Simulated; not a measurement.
# Simulated STM of Pt(100)-(3x1)-Sn, hollow site, part 2 of 3

What would an STM show on Pt(100)-(3x1)-Sn, hollow site at several biases?

Plane-wave DFT, LDA, built-in PAW (the session's first sound run).

So far, work function, upper face (eV): step 2 (relaxation) 4.90.

### 3. Band densities for the images

This step: plane-wave DFT, LDA, built-in PAW; Tersoff-Hamann images.

In the Tersoff-Hamann model the current follows the density of the states between the Fermi level and the bias, at the tip's place. That density is a faint tail, so the mesh is dense, empty bands are added and converged tightly, and narrow windows give the spectrum.

Input file input.yaml:

```yaml
crystal:
  lattice:
    - [8.3155757468, 0.0, 0.0]
    - [0.0, 2.7718585823, 0.0]
    - [0.0, 0.0, 24.8858414693]
  atoms:
    - { symbol: Pt, position: [0.1666666667, 0.5, 0.341559678] }
    - { symbol: Pt, position: [0.5000000017, 0.5, 0.341559678] }
    - { symbol: Pt, position: [0.8333333317, 0.5, 0.341559678] }
    - { symbol: Pt, position: [1.7e-09, 0.0, 0.4203193214] }
    - { symbol: Pt, position: [0.3333333317, 0.0, 0.4203193214] }
    - { symbol: Pt, position: [0.6666666667, 0.0, 0.4203193214] }
    - { symbol: Pt, position: [0.1666666667, 0.5, 0.4985788347] }
    - { symbol: Pt, position: [0.4979254182, 0.5, 0.4965530975] }
    - { symbol: Pt, position: [0.8354079151, 0.5, 0.4965530975] }
    - { symbol: Pt, position: [-0.0105122084, 0.0, 0.5768491842] }
    - { symbol: Pt, position: [0.3438455417, 0.0, 0.5768491842] }
    - { symbol: Pt, position: [0.6666666667, 0.0, 0.571726652] }
    - { symbol: Sn, position: [0.1666666667, 0.5, 0.6505482134] }
kpoints:
  mp_grid: { grid: [8, 22, 1] }
hamiltonian:
  xc: lda
scf:
  occupations: { method: fermi_dirac, width: 0.05 }
  convergence: { dr2_threshold: 1.0e-09 }
  n_extra_bands: 26
efield:
  axis: 3
  dipole_correction: true
  ramp_position: 0.97
  ramp_width: 0.06
output:
  band_densities:
    - { e_range: [-0.2, 0] }
    - { e_range: [-0.7, 0] }
    - { e_range: [-1.5, 0] }
    - { e_range: [0, 0.2] }
    - { e_range: [0, 0.7] }
    - { e_range: [0, 1.5] }
    - { e_range: [-2.0, -1.8] }
    - { e_range: [-1.8, -1.6] }
    - { e_range: [-1.6, -1.4] }
    - { e_range: [-1.4, -1.2] }
    - { e_range: [-1.2, -1.0] }
    - { e_range: [-1.0, -0.8] }
    - { e_range: [-0.8, -0.6] }
    - { e_range: [-0.6, -0.4] }
    - { e_range: [-0.4, -0.2] }
    - { e_range: [0.2, 0.4] }
    - { e_range: [0.4, 0.6] }
    - { e_range: [0.6, 0.8] }
    - { e_range: [0.8, 1.0] }
    - { e_range: [1.0, 1.2] }
    - { e_range: [1.2, 1.4] }
    - { e_range: [1.4, 1.6] }
    - { e_range: [1.6, 1.8] }
    - { e_range: [1.8, 2.0] }
  band_residual_tolerance: 0.0001
  dos: { projected: true, e_range: [-5, 4] }
  write_potential: true
  write_density: true
  volumetric_format: npy
```

The run is started by

```sh
> dft run input.yaml --threads 4 --pin off --max-ram 6144MiB --backend cpu --events-out ev --progress --plain --runs-dir out
```

Numbers of over 12 decimals in the logs are rounded to 6 here.

Log:

```text
[...]
Crystal: 13 atoms, lattice volume = 573.609 Å³
Basis set: ecut = 420 eV, 11225 PW (Γ)
Bands: 141, of which v1, the nominal top of the filled ones, is band 115 counted from 1 (114 counted from 0)
Symmetry: 4 space group operations
[...]
k-points: 60 of 176
[...]
SCF iter   1: F=—  HF=-152814.365439 eV  |F-HF|=—  |Δ(HF+E_count)|=         —  Δρ=9.29e-3  dr2=4.32e0  ethr=1.77e-3  p=0.093 e·Å  D=2.92e-2 V/Å  ΔV_dip=-0.73 eV  dr2_dipole=1.20e0  V_vac-E_F(+/−)=4.77/5.50 eV  ⟨swp⟩=7.7  Hψ=36424  notcnv=0  defer=545
[...]
SCF iter  15: F=-152814.248164 eV  HF=-152814.248164 eV  |F-HF|=4.66e-10  |Δ(HF+E_count)|=  4.66e-10  Δρ=9.58e-8  dr2=1.35e-10  ethr=1.00e-12  p=0.143 e·Å  D=4.52e-2 V/Å  ΔV_dip=-1.12 eV  dr2_dipole=7.95e-12  V_vac-E_F(+/−)=4.91/6.04 eV  ⟨swp⟩=21.7  Hψ=33701  notcnv=0
SCF 1 converged in 15 iterations: F = -152814.248164 eV  dr2 = 1.35e-10
[...]
SCF converged after 15 iterations
Free energy (F): -152814.248164 eV
[...]
Internal energy: -152814.065067 eV  (E = F + TS)
E sigma→0 (E₀):  -152814.156615 eV
Entropy (-TS):   -0.183097 eV (-14.084 meV/atom)
Fermi energy:    4.216924 eV
Dipole field:    D = 0.045199 V/Å  (p = 0.143278 e·Å, saw-weighted, corrected)
Work function:   Φ+ = 4.9133 eV   Φ− = 6.0381 eV
[...]
--- Band table (eV; the first three rows and the last of 60) ---
  k-point 0: bands = [... 111 lower, 3.6618, 3.6737, 3.8461, 3.9526, 4.1193, 4.1365, 4.2025, 4.2398, ... 22 higher]
  k-point 1: bands = [... 111 lower, 3.5995, 3.6897, 3.8625, 3.9702, 4.0810, 4.1543, 4.1549, 4.2547, ... 22 higher]
  k-point 2: bands = [... 111 lower, 3.6171, 3.6652, 3.7073, 3.7960, 4.0114, 4.0831, 4.1030, 4.2124, ... 22 higher]
  k-point 59: bands = [... 111 lower, 4.6514, 4.6781, 4.9577, 5.2937, 5.7981, 6.2501, 6.3757, 6.4037, ... 22 higher]
--- Band densities, each state counted as filled ---
  window                                       electrons  max residual (eV)  cut levels
  e_range: [-0.2, 0]                            4.159091             4.3e-6           0
  e_range: [-0.7, 0]                           13.306818             4.3e-6           0
  e_range: [-1.5, 0]                           28.886364             4.3e-6           0
  e_range: [0, 0.2]                             4.272727             1.9e-5           0
  e_range: [0, 0.7]                             8.522727             4.9e-5           0
  e_range: [0, 1.5]                            11.897727             4.9e-5           0
  e_range: [-2, -1.8]                           4.147727             2.3e-6           0
  e_range: [-1.8, -1.6]                         3.715909             2.0e-6           0
  e_range: [-1.6, -1.4]                         3.102273             2.2e-6           0
  e_range: [-1.4, -1.2]                         4.397727             2.1e-6           0
  e_range: [-1.2, -1]                           3.693182             2.2e-6           0
  e_range: [-1, -0.8]                           4.034091             2.1e-6           0
  e_range: [-0.8, -0.6]                         4.272727             2.4e-6           0
  e_range: [-0.6, -0.4]                         3.397727             2.3e-6           0
  e_range: [-0.4, -0.2]                         3.681818             2.3e-6           0
  e_range: [0.2, 0.4]                           2.250000             2.4e-5           0
  e_range: [0.4, 0.6]                           1.386364             4.0e-5           0
  e_range: [0.6, 0.8]                           1.147727             4.9e-5           0
  e_range: [0.8, 1]                             0.670455             4.6e-5           0
  e_range: [1, 1.2]                             0.943182             4.2e-5           0
  e_range: [1.2, 1.4]                           0.909091             2.4e-5           0
  e_range: [1.4, 1.6]                           0.840909             3.1e-5           0
  e_range: [1.6, 1.8]                           0.761364             2.8e-5           0
  e_range: [1.8, 2]                             1.011364             3.1e-5           0
```

Elapsed: 7.7 min, on 4 threads of Arm Neoverse N1, shared host; peak memory 5.1 GiB; 31 min of CPU time.

Reading the cycles: dr2 is the Hartree energy of the density residual (eV), the measure of convergence; HF is the Harris–Foulkes estimate of the energy, which meets the free energy F at convergence.

This step gave:

```yaml
energy_at_zero_smearing: -152814.1566 eV
work_function_upper_face: 4.913 eV
work_function_lower_face: 6.038 eV
dipole_along_the_normal: 0.1433 e·Å
decay_constant_at_minus_0p2_v: 1.216 Å⁻¹
decay_constant_at_minus_0p7_v: 1.276 Å⁻¹
decay_constant_at_minus_1p5_v: 1.309 Å⁻¹
decay_constant_at_plus_0p2_v: 1.208 Å⁻¹
decay_constant_at_plus_0p7_v: 1.196 Å⁻¹
decay_constant_at_plus_1p5_v: 1.147 Å⁻¹
step_between_the_vacuum_levels: -1.125 eV
```

Tip height over the top atom over a1 and a2. Constant current at the density 2.576e-06 e/Å^3, sample bias +0.2 V.

Ten even steps from '_' (2.35 Å) to '@' (4.41 Å):
```
%%@@@@@@@@@@@@@@@@@@%%####**++==::..__________..::==++**####
%%@@@@@@@@@@@@@@@@@@%%####**++==::..__________..::==++**####
%%@@@@@@@@@@@@@@@@@@%%%%##**++==::..__________..::==++**##%%
%%@@@@@@@@@@@@@@@@@@%%%%##**++==::..__________..::==++**##%%
%%@@@@@@@@@@@@@@@@@@%%%%##**++==::..__________..::==++**##%%
%%@@@@@@@@@@@@@@@@@@%%%%##**++==::..__________..::==++**##%%
%%@@@@@@@@@@@@@@@@@@%%%%##**++==::..__________..::==++**##%%
%%@@@@@@@@@@@@@@@@@@%%%%##**++==::..__________..::==++**##%%
%%@@@@@@@@@@@@@@@@@@%%%%##**++==::..__________..::==++**##%%
%%@@@@@@@@@@@@@@@@@@%%%%##**++==::..__________..::==++**##%%
%%@@@@@@@@@@@@@@@@@@%%%%##**++==::..__________..::==++**##%%
%%@@@@@@@@@@@@@@@@@@%%%%##**++==::..__________..::==++**##%%
%%@@@@@@@@@@@@@@@@@@%%%%##**++==::..__________..::==++**##%%
%%@@@@@@@@@@@@@@@@@@%%%%##**++==::..__________..::==++**##%%
%%@@@@@@@@@@@@@@@@@@%%%%##**++==::..__________..::==++**##%%
%%@@@@@@@@@@@@@@@@@@%%%%##**++==::..__________..::==++**##%%
%%@@@@@@@@@@@@@@@@@@%%%%##**++==::..__________..::==++**##%%
%%@@@@@@@@@@@@@@@@@@%%####**++==::..__________..::==++**####
%%@@@@@@@@@@@@@@@@@@%%####**++==::..__________..::==++**####
%%@@@@@@@@@@@@@@@@@@%%####**++==::..__________..::==++**####
```
Columns: a1 from 0 to 0.967; rows upwards: a2 from 0 to 0.95.

Tip height over the top atom over a1 and a2. Constant current at the density 9.505e-06 e/Å^3, sample bias +0.7 V.

Ten even steps from '0' (2.40 Å) to '9' (4.42 Å):
```
889999999887765421000001245677
889999999887765421000001245677
899999999987765421000001245677
899999999987765421000001245677
899999999988765421000001245678
899999999988765421000001245678
899999999988765431000001345678
899999999988765431000001345678
899999999988765431000001345678
899999999988765431000001345678
899999999988765431000001345678
899999999988765431000001345678
899999999988765431000001345678
899999999988765421000001245678
899999999988765421000001245678
899999999987765421000001245677
899999999987765421000001245677
889999999887765421000001245677
889999999887765421000001245677
889999999887765421000001245677
```
Columns: a1 from 0 to 0.967; rows upwards: a2 from 0 to 0.95.

Tip height over the top atom over a1 and a2. Constant current at the density 7.379e-06 e/Å^3, sample bias -0.7 V.

Ten even steps from '0' (2.54 Å) to '9' (4.42 Å):
```
889999999887654310000000134567
889999999887654321000001234567
889999999887654321000001234567
889999999887654321000001234567
889999999887654321000001234567
899999999987764321000001234677
899999999987764321000001234677
899999999987765321000001235677
899999999987765321000001235677
899999999987765321000001235677
899999999987765321000001235677
899999999987765321000001235677
899999999987764321000001234677
899999999987764321000001234677
889999999887654321000001234567
889999999887654321000001234567
889999999887654321000001234567
889999999887654321000001234567
889999999887654310000000134567
889999999887654310000000134567
```
Columns: a1 from 0 to 0.967; rows upwards: a2 from 0 to 0.95.

Tip height over the top atom over a1 and a2. Constant current at the density 1.419e-05 e/Å^3, sample bias -1.5 V.

Ten even steps from '0' (2.49 Å) to '9' (4.41 Å):
```
889999999887654321000001234567
889999999887654321000001234567
889999999887664321000001234667
889999999887764321000001234677
899999999987764321000001234677
899999999987765321000001235677
899999999987765321000001235677
899999999987765321000001235677
899999999987765321000001235677
899999999988765321000001235678
899999999987765321000001235677
899999999987765321000001235677
899999999987765321000001235677
899999999987765321000001235677
899999999987764321000001234677
889999999887764321000001234677
889999999887664321000001234667
889999999887654321000001234567
889999999887654321000001234567
889999999887654321000001234567
```
Columns: a1 from 0 to 0.967; rows upwards: a2 from 0 to 0.95.

Density over a1 and a2. Constant height 4 Å over the top atom, sample bias +0.2 V.

Ten even steps from '0' (0.12 × 1e-6 e/Å³) to '9' (7.47 × 1e-6 e/Å³):
```
456788876543210000000000000123
456889886543211000000000001123
457889887543211000000000001123
457899987543211000000000001123
457899987543211000000000001123
467899987643211000000000001123
467899987643211000000000001123
467899987643211000000000001123
467899987643211000000000001123
467899987643211000000000001123
467899987643211000000000001123
467899987643211000000000001123
467899987643211000000000001123
467899987643211000000000001123
457899987543211000000000001123
457899987543211000000000001123
457889887543211000000000001123
456889886543211000000000001123
456788876543210000000000000123
456788876543210000000000000123
```
Columns: a1 from 0 to 0.967; rows upwards: a2 from 0 to 0.95.

Local density of states 4 A over the top atom against energy, zero at the Fermi level; values in e/(Å³ eV):

```tsv
energy (eV)	mean over the cell	over Sn (atom 13)	over Pt (atom 10)
-1.90	4.8e-6	1.4e-5	6.4e-6
-1.70	8.0e-6	2.4e-5	1.1e-5
-1.50	6.0e-6	1.9e-5	7.7e-6
-1.30	8.1e-6	2.5e-5	1.0e-5
-1.10	8.0e-6	2.5e-5	1.0e-5
-0.90	9.3e-6	2.9e-5	1.2e-5
-0.70	1.1e-5	3.3e-5	1.3e-5
-0.50	9.0e-6	3.0e-5	1.1e-5
-0.30	7.9e-6	2.6e-5	9.2e-6
-0.10	1.5e-5	4.5e-5	2.0e-5
0.10	1.3e-5	3.7e-5	1.7e-5
0.30	1.4e-5	3.8e-5	1.8e-5
0.50	1.1e-5	3.4e-5	1.4e-5
0.70	1.7e-5	4.7e-5	2.2e-5
0.90	8.7e-6	2.6e-5	1.1e-5
1.10	1.9e-5	4.9e-5	2.5e-5
1.30	1.2e-5	3.4e-5	1.6e-5
1.50	2.7e-5	6.4e-5	3.6e-5
1.70	3.2e-5	7.3e-5	4.4e-5
1.90	3.4e-5	8.5e-5	4.6e-5
```

States from -0.2 to 0 eV. Planar mean of the window's density against height over the top atom:

```tsv
height over the top atom (Å)	planar mean of the window's density (e/Å³)
1.50	8.2e-4
1.75	5.2e-4
2.00	3.2e-4
2.25	1.9e-4
2.50	1.1e-4
2.75	6.1e-5
3.00	3.4e-5
3.25	1.9e-5
3.50	1.0e-5
3.75	5.6e-6
4.00	3.1e-6
4.25	1.7e-6
4.50	9.0e-7
4.75	4.9e-7
5.00	2.6e-7
5.25	1.4e-7
5.50	7.7e-8
5.75	4.2e-8
6.00	2.3e-8
6.25	1.2e-8
6.50	6.7e-9
6.75	3.6e-9
7.00	2.0e-9
```

Projected DOS per atom over height of the atomic layer and energy from the Fermi level. Layers: Pt3 Pt3 Pt3 Pt3 Sn from below.

Ten even steps from '_' (0.14 states/eV) to '@' (2.54 states/eV), each cell a mean:
```
________..
________..
________..
________..
________..
________..
________..
________..
..........
******--..
++++++--..
@@++==++..
@@====**..
##--==**..
##====**..
@@====##..
++::::++::
**====**..
**@@@@%%..
--++++++__
==++====__
--==--==__
```
Columns: height of the atomic layer (Å) from 8.5 to 16.2; rows upwards: energy from the Fermi level (eV) from -4.97 to 3.92.

Band density in the ca plane at fractional y = 0.500, with atoms of Pt and Sn within 0.2 Å of it.

Ten steps, logarithmic in the rise over the least value, from '0' (0.00 Å⁻³) to '9' (0.15 Å⁻³), each cell a mean:
```
23444321121124443112222111100000000000000000
45777741111258886311222110000000000000000000
57899862000379997410111100000000000000000000
57899963001379997410011100000000000000000000
46899862000379997411111100000000000000000000
35677631111257775311222110000000000000000000
23333311111123442112222110000000000000000000
23333211111123332112222110000000000000000000
35666531111146765212222110000000000000000000
46888852000379997411111100000000000000000000
57899963001379997410011100000000000000000000
57999862000379997410111100000000000000000000
46778741111268887311221110000000000000000000
23445421121134554212222111000000000000000000
12222211122112322112222211111100000000000000
24555421111146665311112222232110000000000000
36888741111269998521112112333210000000000000
46899862000379998520011122233210000000000000
46899862000379998520011122233210000000000000
46888851111279998521112112333210000000000000
24555521111146775311112222332110000000000000
12222211122112332112222211211100000000000000
```
Columns run along c (16.0 Å, from fractional 0.29 to 0.94 of the cell), rows up along a (8.3 Å). Atoms in or near the plane, at fractional coordinates: Pt at (0.34, 0.17), Pt at (0.34, 0.50), Pt at (0.34, 0.83), Pt at (0.50, 0.17), Pt at (0.50, 0.50), Pt at (0.50, 0.84), Sn at (0.65, 0.17).

Band density in the ca plane at fractional y = 0.500, with atoms of Pt and Sn within 0.2 Å of it.

Values in Å⁻³, 12 rows by 16 columns, each cell a mean:
```
0.04 0.08 0.02 0.01 0.03 0.10 0.01 0.01 0.01 0.00 0.00 0.00 0.00 0.00 0.00 0.00
0.18 0.36 0.11 0.00 0.15 0.33 0.05 0.00 0.00 0.00 0.00 0.00 0.00 0.00 0.00 0.00
0.13 0.27 0.07 0.00 0.12 0.27 0.04 0.01 0.01 0.00 0.00 0.00 0.00 0.00 0.00 0.00
0.02 0.04 0.01 0.01 0.01 0.04 0.01 0.02 0.01 0.00 0.00 0.00 0.00 0.00 0.00 0.00
0.04 0.08 0.01 0.01 0.03 0.09 0.01 0.01 0.01 0.00 0.00 0.00 0.00 0.00 0.00 0.00
0.17 0.36 0.11 0.00 0.16 0.32 0.05 0.00 0.00 0.00 0.00 0.00 0.00 0.00 0.00 0.00
0.14 0.27 0.07 0.00 0.12 0.29 0.04 0.01 0.00 0.00 0.00 0.00 0.00 0.00 0.00 0.00
0.03 0.04 0.01 0.01 0.02 0.04 0.01 0.01 0.01 0.01 0.00 0.00 0.00 0.00 0.00 0.00
0.04 0.08 0.02 0.01 0.04 0.12 0.02 0.01 0.01 0.02 0.01 0.00 0.00 0.00 0.00 0.00
0.17 0.36 0.10 0.00 0.16 0.39 0.07 0.00 0.01 0.01 0.03 0.00 0.00 0.00 0.00 0.00
0.13 0.28 0.07 0.00 0.13 0.35 0.06 0.00 0.01 0.02 0.03 0.00 0.00 0.00 0.00 0.00
0.03 0.04 0.01 0.01 0.02 0.05 0.01 0.01 0.01 0.02 0.01 0.00 0.00 0.00 0.00 0.00
```
Columns run along c (16.0 Å, from fractional 0.29 to 0.94 of the cell), rows up along a (8.3 Å). Atoms in or near the plane, at fractional coordinates: Pt at (0.34, 0.17), Pt at (0.34, 0.50), Pt at (0.34, 0.83), Pt at (0.50, 0.17), Pt at (0.50, 0.50), Pt at (0.50, 0.84), Sn at (0.65, 0.17).

Band density in the ca plane at fractional y = 0.500, with atoms of Pt and Sn within 0.2 Å of it.

Ten steps, logarithmic in the rise over the least value, from '0' (0.0 Å⁻³) to '9' (1.1 Å⁻³), each cell a mean:
```
34444321222123442112222111110000000000000000
46777642111257775311222110000000000000000000
57999963101478887521111100000000000000000000
58999974101478988521111100000000000000000000
57889863111368887421221100000000000000000000
45677631121246764222332110000000000000000000
34444311222113432123333210000000000000000000
23443211222113332123333210000000000000000000
35666531121245664222332210000000000000000000
57888863111367886421221100000000000000000000
58999974101478988521111100000000000000000000
57999973101478887521111100000000000000000000
46777742111357875311221110000000000000000000
34555321222124543112222111110000000000000000
23333211222112332112222222221100000000000000
34555421222134554211222223332110000000000000
46888752111357886421112122343210000000000000
58999974101478988531111121244310000000000000
58999974101478998631111120244310000000000000
47888853111367887421112122344210000000000000
35566531221135664211222223333210000000000000
23333211222112332112222222221100000000000000
```
Columns run along c (16.0 Å, from fractional 0.29 to 0.94 of the cell), rows up along a (8.3 Å). Atoms in or near the plane, at fractional coordinates: Pt at (0.34, 0.17), Pt at (0.34, 0.50), Pt at (0.34, 0.83), Pt at (0.50, 0.17), Pt at (0.50, 0.50), Pt at (0.50, 0.84), Sn at (0.65, 0.17).

By hand: a state at energy E under a flat barrier decays with κ = 0.512 √(barrier in eV) Å⁻¹. For the window at +0.2 V the mean barrier is 4.91 − (+0.10) = 4.81 eV, so κ = 1.12 Å⁻¹ for states at the zone centre; the fit gives 1.21 Å⁻¹. It is larger, as for states with momentum along the surface, which decay faster.

Over the biases and setpoints the corrugation runs from 1.8 to 2.1 Å.

(Part 2 of 3 ends here.)

[Logs are printed without paths, hosts, clocks, repeated set-up lines and the standing remarks that a program may print on its own settings, such as how far it seeks lower states.]

[Hosts, paths, dates, database ids (printed as entryN), source tags and the programs' standing remarks are cut or masked in the printed files.]
